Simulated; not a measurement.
# Pb(100): dipole of the cell against applied field, fitted and tested on a withheld row

System: Pb(100), 7 Pb in the cell. Cell as run: a = 3.500, b = 3.500, c = 32.850 Å, angles 90.0, 90.0, 90.0°, 7 atoms. From the study “How Pb(100) screens a field”.

Method: plane-wave DFT, PBE, built-in PAW; screening of a field by a metal slab. The program's warnings: xc potential rough in thin density. The atoms are held at bulk positions with the tabulated experimental lattice constant.

Results; the value marked ? is withheld:

```
applied field (V/Å)  dipole of the cell (e·Å)
               -0.2                   -0.2485
               -0.1                   -0.1242
              -0.05                         ?
                  0                    0.0000
               0.05                    0.0621
                0.1                    0.1242
                0.2                    0.2485
                0.4                    0.4976
```

**Question.** Choose a law, fit it, and give the withheld dipole of the cell (applied field = -0.05 V/Å).

**Law.** In a weak field the induced dipole is proportional to the field, so the points should lie on a straight line whose intercept is the permanent dipole. In symbols, p = c0 + c1 F, with dipole of the cell in e·Å.

**Fit.** Least squares on 7 rows: the means are 0.0642857 for F and 0.0799571 for the value; the sums about the means are Sxx = 0.233571 and Sxy = 0.290404. So c1 = Sxy/Sxx = 1.24332 and c0 = 0.0799571 − c1 × 0.0642857 = 2.9358e-5.

```
applied field (V/Å)  computed       fit  computed − fit
               -0.2   -0.2485  -0.24863         0.00013
               -0.1   -0.1242  -0.12430         0.00010
                  0    0.0000   0.00003        -0.00003
               0.05    0.0621   0.06220        -0.00010
                0.1    0.1242   0.12436        -0.00016
                0.2    0.2485   0.24869        -0.00019
                0.4    0.4976   0.49736         0.00024
```

The slope, 1.24 e Å²/V, is the response of the cell; times 14.40 eV Å it is a polarisability volume α of 17.9 Å³. Over the cell's area of 12.25 Å², 4πα/A = 18.4 Å, which in a slab model is d (1 − 1/ε).

**Prediction.** At applied field = -0.05 V/Å the law predicts -0.06214 e·Å. The computed value is -0.0621 e·Å, within one unit of its last digit of the prediction. The row lies between fitted rows, so this is an interpolation. The miss is of the size of the rounding of the printed values.

Wall times in the study that this comes from, which may hold more runs than are used here (SCF, PBE, Pb, 7 atoms, k-mesh 14×14×1, cutoff 420 eV): 8 runs, 25 to 30 s each, on 4 threads of Arm Neoverse V2, shared host.

[Logs are printed without paths, hosts, clocks, repeated set-up lines and the standing remarks that a program may print on its own settings, such as how far it seeks lower states.]

[Hosts, paths, dates, database ids (printed as entryN), source tags and the programs' standing remarks are cut or masked in the printed files.]

[Maps of the electrostatic potential energy from the program leave out the sawtooth potential of an applied field or a dipole correction, so their vacuum need not be flat; planar profiles and work functions include it.]
